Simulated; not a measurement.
# The 1T-PtSSe bilayer (AA) between two gates

Aim: screening and gap of the neutral 1T-PtSSe bilayer (AA) between oppositely charged gates.

Method: plane-wave DFT, PBE-D3(BJ), built-in PAW.

## 1. Set-up

The cell holds 6 atoms: 2 Se, 2 Pt and 2 S. Cell: a = 3.660 Å, b = 3.660 Å, c = 45.595 Å, α = 90.0°, β = 90.0°, γ = 120.0°. Regions: layer 1: 1T-PtSSe, 3 atoms (1 Se, 1 Pt and 1 S); layer 2: 1T-PtSSe, 3 atoms (1 Se, 1 Pt and 1 S). Vacuum lies along c.

## 2. Relaxation

The starting cell is a guess, so the in-plane lattice and the atoms are relaxed first, with the slab cut off from its images along the normal.

The input, input.yaml:

```yaml
crystal:
  lattice:
    - [3.66, 0.0, 0.0]
    - [-1.83, 3.1696529779, 0.0]
    - [0.0, 0.0, 45.5948152947]
  atoms:
    - { symbol: Se, position: [0.6666666667, 0.3333333333, 0.4200038947] }
    - { symbol: Pt, position: [0.0, 0.0, 0.4469363529] }
    - { symbol: S, position: [0.3333333333, 0.6666666667, 0.4665532147] }
    - { symbol: Se, position: [0.6666666667, 0.3333333333, 0.5334467853] }
    - { symbol: Pt, position: [0.0, 0.0, 0.5603792435] }
    - { symbol: S, position: [0.3333333333, 0.6666666667, 0.5799961053] }
  periodic: [true, true, false]
kpoints:
  mp_grid: { grid: [12, 12, 1] }
hamiltonian:
  xc: pbe
  dispersion: d3bj
scf:
  occupations: { method: fermi_dirac, width: 0.05 }
  convergence: { dr2_threshold: 1.0e-09 }
relax:
  f_tol: 0.004
  max_steps: 90
  cell: {}
output:
  write_potential: true
  write_density: true
  volumetric_format: npy
```

Command:

```sh
dft run input.yaml --threads 4 --pin off --max-ram 8192MiB --backend cpu --events-out ev --progress --plain --runs-dir out
```

Numbers of over 12 decimals in the logs are rounded to 6 here.

Log:

```text
Warning: relax.cell: scf.convergence.dr2_threshold = 1e-9 eV is looser than the 2.00594672303e-10 eV advised for a relaxation that steers and ends on the stress (1e-10 eV for each atom of the cell: 6, times the square of relax.cell.stress_2d_tol = 0.05 N/m over 17.3 Å (the atoms' height at the walk's start and 5 Å past either face), 2.891e-2 GPa, over a crystal's default 0.05). What an SCF threshold leaves in a stress goes as its square root, and in the free energy as the threshold itself, and one threshold admits the most on a small cell: [figures from the program's tests cut] Set scf.convergence.dr2_threshold to 2.00594672303e-10 eV or tighter. [rest of the remark cut]
Engine: dft, aarch64-unknown-linux-gnu
Pseudopotentials: kind: paw
Pseudopotential: Se, paw, valence charge 16, recommended cutoff 420 eV (normal), Se.paw
Pseudopotential: Pt, paw, valence charge 18, recommended cutoff 420 eV (normal), Pt.paw
Pseudopotential: S, paw, valence charge 6, recommended cutoff 420 eV (normal), S.paw
Functional definition: PBE
  parameter kappa = 0.804
  parameter beta = 0.066725
  exchange = pbe_x(kappa = kappa, mu = beta*pi^2/3)
  correlation = pbe_c(beta = beta)
Crystal: 6 atoms, lattice volume = 528.942 Å³
Basis set: ecut = 420 eV, 10257 PW (Γ), exchange–correlation on 50×50×640 points (8 copies of the dense FFT grid, shifted against one another)
Bands: 48, of which v1, the nominal top of the filled ones, is band 40 counted from 1 (39 counted from 0)
Symmetry: 6 space group operations
Space group: P3m1 (ITA 156), of the structure as read, at distance tolerance 8.1e-5 Å
k-points: 19 of 144 (time reversal used)
Non-local potential: Se, projectors of the file, l = 0: 2, l = 1: 2, l = 2: 3, l = 3: 1
Non-local potential: Pt, projectors of the file, l = 0: 3, l = 1: 2, l = 2: 2, l = 3: 1
Non-local potential: S, projectors of the file, l = 0: 2, l = 1: 2, l = 2: 2
PAW form: soft (Blöchl's): semilocal exchange-correlation on the pseudo side does not see the compensation charge
PAW one-centre angular grid: Se, 590 points (default); XC on 64 Gauss nodes
PAW one-centre angular grid: Pt, 590 points (default); XC on 64 Gauss nodes
PAW one-centre angular grid: S, 110 points (default); XC on 64 Gauss nodes
Initial density: superposition of atomic densities (neutral atoms: chi_scale 0, normalization atom), corrected by the library's trained network
Initial wavefunctions: pseudopotential atomic-orbital guess
Functional: x = pbe(κ = 0.804, μ = 0.219515), c = pbe(β = 0.066725)
SCF iter   1: F=—  HF=-37791.367438 eV  |F-HF|=—  |Δ(HF+E_count)|=         —  Δρ=2.41e-3  dr2=1.57e-1  ethr=1.77e-3  ⟨swp⟩=17.5  Hψ=6357  notcnv=0
preconditioner: auto → Resta (q_TF=auto, 1.991 Å⁻¹)  ε∞=2.2  [insulator: Δε(μ)=0.817 eV  Ē_g=9.759 eV  σ=0.050 eV  W_gap=1.00  n_scr=46 (ndim 8)  ℏωp=10.7 eV  f_vac=0.763  D(μ)=0.00/eV (n_scr^D=0)  ε∞_Penn≈2.2  vacuum switching on, ρ_ref=6.9e-3 e/Å³]
SCF iter   2: F=—  HF=-37791.387200 eV  |F-HF|=—  |Δ(HF+E_count)|=   1.98e-2  Δρ=2.70e-3  dr2=7.36e-1  ethr=1.96e-4  ⟨swp⟩=5.3  Hψ=2216  notcnv=0  defer=32  recentre
preconditioner: auto → LDOS  [insulator: Δε(μ)=0.152 eV  Ē_g=9.623 eV  σ=0.050 eV  W_gap=0.60  n_scr=46 (ndim 8)  ℏωp=10.7 eV  f_vac=0.763  D(μ)=0.73/eV (n_scr^D=6)  ε∞_Penn≈2.2  β→1.0]
SCF iter   3: F=—  HF=-37791.357456 eV  |F-HF|=—  |Δ(HF+E_count)|=   2.97e-2  Δρ=1.59e-3  dr2=7.00e-2  ethr=1.96e-4  ⟨swp⟩=5.0  Hψ=1808  notcnv=0  defer=32
SCF iter   4: F=—  HF=-37791.351149 eV  |F-HF|=—  |Δ(HF+E_count)|=   6.31e-3  Δρ=6.09e-4  dr2=1.36e-2  ethr=8.75e-5  ⟨swp⟩=3.0  Hψ=1437  notcnv=0  defer=33
SCF iter   5: F=—  HF=-37791.350021 eV  |F-HF|=—  |Δ(HF+E_count)|=   1.13e-3  Δρ=2.79e-4  dr2=1.25e-3  ethr=1.70e-5  ⟨swp⟩=2.8  Hψ=1471  notcnv=0  defer=33
SCF iter   6: F=—  HF=-37791.350082 eV  |F-HF|=—  |Δ(HF+E_count)|=   6.11e-5  Δρ=1.21e-4  dr2=1.74e-4  ethr=1.56e-6  ⟨swp⟩=3.1  Hψ=1648  notcnv=0  defer=33
SCF iter   7: F=—  HF=-37791.350085 eV  |F-HF|=—  |Δ(HF+E_count)|=   2.90e-6  Δρ=4.40e-5  dr2=2.29e-5  ethr=2.17e-7  ⟨swp⟩=3.0  Hψ=1715  notcnv=0  defer=33
SCF iter   8: F=—  HF=-37791.350026 eV  |F-HF|=—  |Δ(HF+E_count)|=   5.92e-5  Δρ=1.74e-5  dr2=2.04e-6  ethr=2.86e-8  ⟨swp⟩=3.0  Hψ=1610  notcnv=0  defer=33
SCF iter   9: F=—  HF=-37791.350175 eV  |F-HF|=—  |Δ(HF+E_count)|=   1.49e-4  Δρ=5.08e-6  dr2=3.80e-7  ethr=2.55e-9  ⟨swp⟩=3.1  Hψ=1814  notcnv=0  defer=33
SCF iter  10: F=—  HF=-37791.350175 eV  |F-HF|=—  |Δ(HF+E_count)|=   1.48e-8  Δρ=2.15e-6  dr2=4.16e-8  ethr=4.75e-10  ⟨swp⟩=3.1  Hψ=1629  notcnv=0  defer=33
SCF iter  11: F=—  HF=-37791.350175 eV  |F-HF|=—  |Δ(HF+E_count)|=   7.00e-9  Δρ=6.25e-7  dr2=2.94e-9  ethr=5.20e-11  ⟨swp⟩=3.1  Hψ=1819  notcnv=0  defer=33
SCF iter  12: F=-37791.350175 eV  HF=-37791.350175 eV  |F-HF|=1.38e-9  |Δ(HF+E_count)|=   5.50e-9  Δρ=2.01e-7  dr2=5.88e-10  ethr=1.25e-12  ⟨swp⟩=12.2  Hψ=7253  notcnv=0
SCF 1 converged in 12 iterations: F = -37791.350175 eV  dr2 = 5.88e-10
  greatest PAW one-centre occupation: 1.000 electrons in one spin orbital (limit 2), on the Pt atom at site 4 (counted from 0), in its partial waves of l = 0
relax step   1: F+E_penalty+E_count = -37791.35017510 eV  Δ(F+E_penalty+E_count) = +0.000e0 eV  max|allowed force component| = 3.574e0 eV/Å  Δτ_max = 0.0000 Å  P = +15.719 N/m  Ω = 528.942 Å³  fix = [c, alpha, beta]  reactions: c +0.000 N/m  (12 SCF iters, accepted)
Crystal: 6 atoms, lattice volume = 533.542 Å³
Basis set: ecut = 420 eV, 10425 PW (Γ), exchange–correlation on 50×50×640 points (8 copies of the dense FFT grid, shifted against one another)
Initial density: handed on by an earlier stage of this run
Initial wavefunctions: those handed on with the density
iter 1 solved again at ethr=2.48e-4 eV; its pass at ethr=3.10e-3 eV (dr2=1.98e-1 eV) is discarded
SCF iter   1: F=—  HF=-37792.566880 eV  |F-HF|=—  |Δ(HF+E_count)|=         —  Δρ=7.69e-3  dr2=2.02e-1  ethr=2.48e-4  ⟨swp⟩=3.3  Hψ=5945  notcnv=0
preconditioner: auto → Resta (q_TF=auto, 1.989 Å⁻¹)  ε∞=2.4  [insulator: Δε(μ)=0.512 eV  Ē_g=9.123 eV  σ=0.050 eV  W_gap=0.99  n_scr=46 (ndim 8)  ℏωp=10.7 eV  f_vac=0.756  D(μ)=0.02/eV (n_scr^D=0)  ε∞_Penn≈2.4  vacuum switching on, ρ_ref=6.0e-3 e/Å³]
SCF iter   2: F=—  HF=-37792.565346 eV  |F-HF|=—  |Δ(HF+E_count)|=   1.53e-3  Δρ=4.57e-3  dr2=4.28e-1  ethr=2.48e-4  ⟨swp⟩=4.6  Hψ=2126  notcnv=0  defer=18
SCF iter   3: F=—  HF=-37792.549117 eV  |F-HF|=—  |Δ(HF+E_count)|=   1.62e-2  Δρ=3.41e-3  dr2=2.43e-1  ethr=2.48e-4  ⟨swp⟩=4.3  Hψ=1707  notcnv=0  defer=29
[...]
SCF iter   9: F=—  HF=-37792.616723 eV  |F-HF|=—  |Δ(HF+E_count)|=   8.15e-6  Δρ=4.11e-5  dr2=2.17e-5  ethr=9.57e-8  ⟨swp⟩=2.4  Hψ=1194  notcnv=0  defer=30
SCF iter  10: F=—  HF=-37792.616720 eV  |F-HF|=—  |Δ(HF+E_count)|=   2.46e-6  Δρ=8.71e-6  dr2=5.42e-7  ethr=2.71e-8  ⟨swp⟩=2.8  Hψ=1444  notcnv=0  defer=30
SCF iter  11: F=—  HF=-37792.616847 eV  |F-HF|=—  |Δ(HF+E_count)|=   1.27e-4  Δρ=3.37e-6  dr2=9.81e-8  ethr=6.78e-10  ⟨swp⟩=3.4  Hψ=2045  notcnv=0  defer=30
SCF iter  12: F=—  HF=-37792.616847 eV  |F-HF|=—  |Δ(HF+E_count)|=   3.35e-8  Δρ=2.00e-6  dr2=9.53e-8  ethr=1.23e-10  ⟨swp⟩=3.7  Hψ=1948  notcnv=0  defer=31
SCF iter  13: F=—  HF=-37792.616847 eV  |F-HF|=—  |Δ(HF+E_count)|=   1.25e-8  Δρ=1.21e-6  dr2=3.36e-8  ethr=1.19e-10  ⟨swp⟩=2.5  Hψ=1121  notcnv=0  defer=31
SCF iter  14: F=—  HF=-37792.616847 eV  |F-HF|=—  |Δ(HF+E_count)|=   3.27e-9  Δρ=5.10e-7  dr2=4.54e-9  ethr=4.20e-11  ⟨swp⟩=1.9  Hψ=1167  notcnv=0  defer=31
SCF iter  15: F=-37792.616847 eV  HF=-37792.616847 eV  |F-HF|=7.28e-12  |Δ(HF+E_count)|=   1.35e-9  Δρ=2.38e-7  dr2=8.16e-10  ethr=1.25e-12  ⟨swp⟩=9.6  Hψ=6907  notcnv=0
SCF 3 converged in 15 iterations: F = -37792.616847 eV  dr2 = 8.16e-10
relax step   3: F+E_penalty+E_count = -37792.61684678 eV  Δ(F+E_penalty+E_count) = -8.173e-2 eV  max|allowed force component| = 2.100e-1 eV/Å  Δτ_max = 0.1914 Å  P = +0.326 N/m  Ω = 521.186 Å³  energy of the carried Pulay correction = +4.068e-4 eV  fix = [c, alpha, beta]  reactions: c +0.000 N/m  (15 SCF iters, accepted)
[...]
relax step   4: F+E_penalty+E_count = -37792.62056622 eV  Δ(F+E_penalty+E_count) = -3.719e-3 eV  max|allowed force component| = 8.210e-2 eV/Å  Δτ_max = 0.0215 Å  P = +0.074 N/m  Ω = 524.181 Å³  energy of the carried Pulay correction = +2.490e-4 eV  fix = [c, alpha, beta]  reactions: c +0.000 N/m  (10 SCF iters, accepted)
[...]
relax step   5: F+E_penalty+E_count = -37792.62089707 eV  Δ(F+E_penalty+E_count) = -3.308e-4 eV  max|allowed force component| = 3.201e-3 eV/Å  Δτ_max = 0.0103 Å  P = +0.003 N/m  Ω = 524.979 Å³  energy of the carried Pulay correction = +2.071e-4 eV  fix = [c, alpha, beta]  reactions: c +0.000 N/m  (10 SCF iters, accepted)
[...]
relax step   6: F+E_penalty+E_count = -37792.62091305 eV  Δ(F+E_penalty+E_count) = -1.598e-5 eV  max|allowed force component| = 2.193e-3 eV/Å  Δτ_max = 0.0062 Å  P = +0.013 N/m  Ω = 525.079 Å³  energy of the carried Pulay correction = +2.018e-4 eV  fix = [c, alpha, beta]  reactions: c +0.000 N/m  (9 SCF iters, accepted)
Initial wavefunctions: pseudopotential atomic-orbital guess (no wavefunctions were taken with the density)
iter 1 solved again at ethr=1.00e-7 eV; its pass at ethr=3.10e-3 eV (dr2=8.03e-5 eV) is discarded
SCF iter   1: F=—  HF=-37792.620538 eV  |F-HF|=—  |Δ(HF+E_count)|=         —  Δρ=6.69e-6  dr2=4.04e-8  ethr=1.00e-7  ⟨swp⟩=6.3  Hψ=10431  notcnv=0
preconditioner: auto → LDOS  [insulator: Δε(μ)=0.386 eV  Ē_g=9.137 eV  σ=0.050 eV  W_gap=0.96  n_scr=34 (ndim 8)  ℏωp=10.7 eV  f_vac=0.761  D(μ)=0.08/eV (n_scr^D=2)  ε∞_Penn≈2.4  β→1.0]
SCF iter   2: F=—  HF=-37792.620742 eV  |F-HF|=—  |Δ(HF+E_count)|=   2.04e-4  Δρ=1.63e-6  dr2=1.41e-8  ethr=5.05e-11  ⟨swp⟩=4.7  Hψ=2995  notcnv=0
SCF iter   3: F=—  HF=-37792.620742 eV  |F-HF|=—  |Δ(HF+E_count)|=   3.44e-9  Δρ=6.86e-7  dr2=8.96e-9  ethr=1.76e-11  ⟨swp⟩=3.0  Hψ=1910  notcnv=0
SCF iter   4: F=—  HF=-37792.620742 eV  |F-HF|=—  |Δ(HF+E_count)|=   1.16e-9  Δρ=3.02e-7  dr2=2.00e-9  ethr=1.12e-11  ⟨swp⟩=2.8  Hψ=1448  notcnv=0
SCF iter   5: F=-37792.620742 eV  HF=-37792.620742 eV  |F-HF|=2.62e-10  |Δ(HF+E_count)|=  2.11e-10  Δρ=1.43e-7  dr2=1.57e-10  ethr=1.25e-12  ⟨swp⟩=18.2  Hψ=7340  notcnv=0
SCF 7 converged in 5 iterations: F = -37792.620742 eV  dr2 = 1.57e-10
relax step   7: F+E_penalty+E_count = -37792.62074174 eV  Δ(F+E_penalty+E_count) = +1.713e-4 eV  max|allowed force component| = 2.161e-3 eV/Å  Δτ_max = 0.0000 Å  P = +0.007 N/m  Ω = 525.079 Å³  fix = [c, alpha, beta]  reactions: c +0.000 N/m  stress off target by 7.07e-3 N/m on what of the cell is left free  SCF on the basis re-selected at this cell (its energy is not comparable with the rows above)  (5 SCF iters)
basis re-selected at this cell: Δ(F+E_penalty+E_count) = +1.713e-4 eV, ΔP = -0.006 N/m vs the last step (what re-selecting the basis moved, of the pressure what is left beyond the Pulay correction that the steps carried, after the strain that the cell walked since its last selection, with what the two solves' SCF thresholds leave and, on support functions, any second-order correction that the steps lacked; it is no m [...]
WARN: The output density's exchange-correlation potential varies sharply where the density is thin. Do not read a vacuum level from v_tot or v_xc, or from such a field of the output density. On a cell that repeats whose density bears no net charge and no dipole along the vacuum's axis use v_es (v_loc + v_h of the components); under efield.dipole_correction with no amplitude use v_es + v_field, which holds any externa [...]
SCF converged after 5 iterations
Free energy (F): -37792.620742 eV
Harris-Foulkes:  -37792.620742 eV  (|F-HF|=2.62e-10)
Internal energy: -37792.619616 eV  (E = F + TS)
E sigma→0 (E₀):  -37792.620179 eV
Entropy (-TS):   -0.001125 eV (-0.188 meV/atom)
Fermi energy:    -4.966450 eV
--- Per-component energies (eV) ---
  E_band       = -2667.367940
  E_kinetic    = 1723.932876
  E_local      = -430973.105097  (includes V_loc(G=0)·N_el)
  E_nonlocal   = -735.385269
  E_hartree    = 214222.386445
  E_xc         = -926.156847
  E_vxc        = -976.942434  (∫ρ·V_xc dr)
  E_paw        = -23931.576182  (= ΣΔE_a)
  E_vpaw       = -150.639539  (= ΣTr[D̂ρ^β])
  E_aug_tail   = -0.000778  (compensation charges beyond the density's cutoff)
  E_ewald      = 202829.513107
  E_disp       = -2.227871  (pairwise vdW)
  E_smearing   = -0.001125  (= −TS)
  E_closure    = 0.000000  (closes the sum)
  Σ components = -37792.620742   (vs F -37792.620742, Δ=0.00e0)
--- Forces (eV/Å), atoms counted from 1 ---
  atom   1  Se    -0.00000000     0.00000000    -0.00094174
  atom   2  Pt     0.00000000    -0.00000000     0.00037703
  atom   3  S      0.00000000    -0.00000000    -0.00142015
  atom   4  Se     0.00000000     0.00000000     0.00216135
  atom   5  Pt    -0.00000000     0.00000000     0.00049795
  atom   6  S      0.00000000    -0.00000000    -0.00067112
  max |Σ_I F_I| component: 3.32e-6 eV/Å
--- 2D stress c σ (N/m, compression-positive) ---
        0.007072       0.000000       0.000000
        0.000000       0.007072       0.000000
        0.000000       0.000000       0.000000
  P = ½ c Tr σ = 0.0071 N/m
--- Band table (eV; the first three rows and the last of 19) ---
  k-point 0: bands = [... 36 lower, -6.5226, -6.0359, -6.0359, -5.4026, -3.3573, -3.3573, -2.7025, -2.7025, ... 4 higher]
  k-point 1: bands = [... 36 lower, -6.4994, -6.0119, -5.9614, -5.1769, -3.7639, -3.4857, -3.1437, -2.7940, ... 4 higher]
  k-point 2: bands = [... 36 lower, -6.5294, -6.0287, -5.9228, -5.4190, -4.2066, -3.7533, -3.7160, -2.9732, ... 4 higher]
  k-point 18: bands = [... 36 lower, -7.3308, -7.1859, -6.8543, -6.5172, -4.7909, -4.2587, -3.5556, -3.2202, ... 4 higher]
  the weakly bound empty levels are not read free of the cell's end (no_gap_told)
--- Relaxed structure (6 steps of the walk, 6 accepted, 1 SCFs on fresh bases) ---
  F+E_penalty+E_count = -37792.62074174 eV   max|allowed force component| = 2.161e-3 eV/Å   (the final SCF, on the basis selected at the relaxed cell)
  cell:  # Å, volume = 525.0794 Å³
    - [3.646611, 0.0, 0.0]
    - [-1.823305, 3.158058, 0.0]
    - [0.0, 0.0, 45.5948152947]
  atoms:
    - { symbol: Se, position: [0.666667, 0.333333, 0.419574] }
    - { symbol: Pt, position: [0, 0, 0.449210] }
    - { symbol: S, position: [0.333333, 0.666667, 0.475292] }
    - { symbol: Se, position: [0.666667, 0.333333, 0.526306] }
    - { symbol: Pt, position: [0, 0, 0.555131] }
    - { symbol: S, position: [0.333333, 0.666667, 0.581803] }
```

The job ended after 2 min (4 threads of Arm Neoverse V1, shared host; peak memory 1.1 GiB).

The steps of the relaxation:

| step | energy less that of the first step (eV) | largest force component (eV/Å) | volume (Å³) |
| --- | --- | --- | --- |
| 1 | 0.0000 | 3.5743 | 528.94 |
| 2 | -1.1849 | 0.6950 | 533.54 |
| 3 | -1.2667 | 0.2100 | 521.19 |
| 4 | -1.2704 | 0.0821 | 524.18 |
| 5 | -1.2707 | 0.0032 | 524.98 |
| 6 | -1.2707 | 0.0022 | 525.08 |
| 7* | -1.2706 | 0.0022 | 525.08 |

Relaxation steps marked * repeat the geometry before them on a plane-wave basis chosen anew for their cell, so energy and pressure can jump there.

Forces are held to the 6 operations that the run works with; a distortion that breaks them can't arise in this run.

| cell as run | before | after | change |
| --- | --- | --- | --- |
| a (Å) | 3.660 | 3.647 | -0.4 % |
| b (Å) | 3.660 | 3.647 | -0.4 % |

The atoms that moved most (Å, along periodic axes as changes of fractional coordinates times the final cell, across vacuum about the mean position):

| atom | dx | dy | dz | length |
| --- | --- | --- | --- | --- |
| S3 | 0.000 | 0.000 | 0.398 | 0.398 |
| Se4 | 0.000 | 0.000 | -0.326 | 0.326 |
| Pt5 | 0.000 | 0.000 | -0.239 | 0.239 |
| Pt2 | 0.000 | 0.000 | 0.104 | 0.104 |
| S6 | 0.000 | 0.000 | 0.082 | 0.082 |
| Se1 | 0.000 | 0.000 | -0.020 | 0.020 |

The relaxed structure:

```xyz
6
Lattice="3.6466 0.0000 0.0000 -1.8233 3.1581 0.0000 0.0000 0.0000 45.5948" Properties=species:S:1:pos:R:3
Se    1.8233    1.0527   19.1304
Pt    0.0000    0.0000   20.4817
S     0.0000    2.1054   21.6708
Se    1.8233    1.0527   23.9968
Pt    0.0000    0.0000   25.3111
S     0.0000    2.1054   26.5272
```

Numbers from this step:

```yaml
energy_at_zero_smearing: -37792.6202 eV
```

The lattice constant a goes from 3.660 to 3.647 Å.

[end of part 1 of 3]

[Logs are printed without paths, hosts, clocks, repeated set-up lines and the standing remarks that a program may print on its own settings, such as how far it seeks lower states.]

[Hosts, paths, dates, database ids (printed as entryN), source tags and the programs' standing remarks are cut or masked in the printed files.]

[Maps of the electrostatic potential energy from the program leave out the sawtooth potential of an applied field or a dipole correction, so their vacuum need not be flat; planar profiles and work functions include it.]
